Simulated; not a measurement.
Records of electronic-structure calculations. Some values are withheld and marked by numbers in brackets.

```json
{"subject": "Lattice dynamics of (AgCl)1(AgBr)3 [001] superlattice, started as rocksalt type", "lattice_ang": [[2.8169, 2.8169, 0.0], [-2.8169, 2.8169, 0.0], [0.0, 0.0, 11.204]], "atoms": [["Ag", 1.0, 0.0, 0.0], ["Ag", 0.5, 0.5, 0.2431], ["Ag", 0.0, 1.0, 0.5], ["Ag", 0.5, 0.5, 0.7569], ["Br", 1.0, 0.0, 0.2455], ["Br", 0.5, 0.5, 0.5], ["Br", 1.0, 0.0, 0.7545], ["Cl", 0.5, 0.5, 0.0]], "method": "DFT PBEsol, scalar-relativistic, plane waves, PAW", "program": "unnamed code", "settings_of_one_run": "cutoff 420 eV, 8×8×4 k-mesh, fixed occupations", "cost": "3 runs, 12 min in all on 8 threads of Intel Xeon Platinum 8375C at 2.90GHz (Ice Lake), shared host (the runs of this entry)", "notes": "The structure was built from a prototype and need not be the compound’s stable phase. The program’s warnings: field response mesh resolution. With the field response the log warns that the k mesh is coarse for the force constants too, so the frequencies may not be converged. The starting cell was built on a prototype and not taken from a measurement, so the phase need not exist. These are harmonic frequencies at zero temperature: anharmonic shifts, linewidths and thermal expansion are left out.", "results": {"space_group_after_relaxation_within_0p01_a": "P4/mmm", "volume_per_atom": "22.2 Å³", "gap_on_the_k_mesh": "0.460 eV", "highest_optical_mode_at_the_zone_centre_no_lo_to_term": "[2]", "top_of_the_zone_centre_spectrum_with_the_field": "[1]", "lowest_optical_zone_centre_mode": "22.0 cm⁻¹", "mean_high_frequency_dielectric_constant": "6.29", "mean_static_dielectric_constant": "14.6", "largest_born_charge_third_of_the_trace": "-1.60 e", "imaginary_modes_at_gamma_the_only_wavevector_solved": "none"}}
```

**Question.** What are the withheld values?

[1] top of the zone-centre spectrum with the field ((AgCl)1(AgBr)3 [001] superlattice, started as rocksalt type): 177 cm⁻¹. With the macroscopic field of the longitudinal modes the top of the zone-centre spectrum lies at 177 cm⁻¹, against 169 cm⁻¹ without it.
[2] highest optical mode at the zone centre (no LO-TO term) ((AgCl)1(AgBr)3 [001] superlattice, started as rocksalt type): 169 cm⁻¹. Without the field, the optical modes at Γ span 22 to 169 cm⁻¹.

[Logs are printed without paths, hosts, clocks, repeated set-up lines and the standing remarks that a program may print on its own settings, such as how far it seeks lower states.]

[Hosts, paths, dates, database ids (printed as entryN), source tags and the programs' standing remarks are cut or masked in the printed files.]
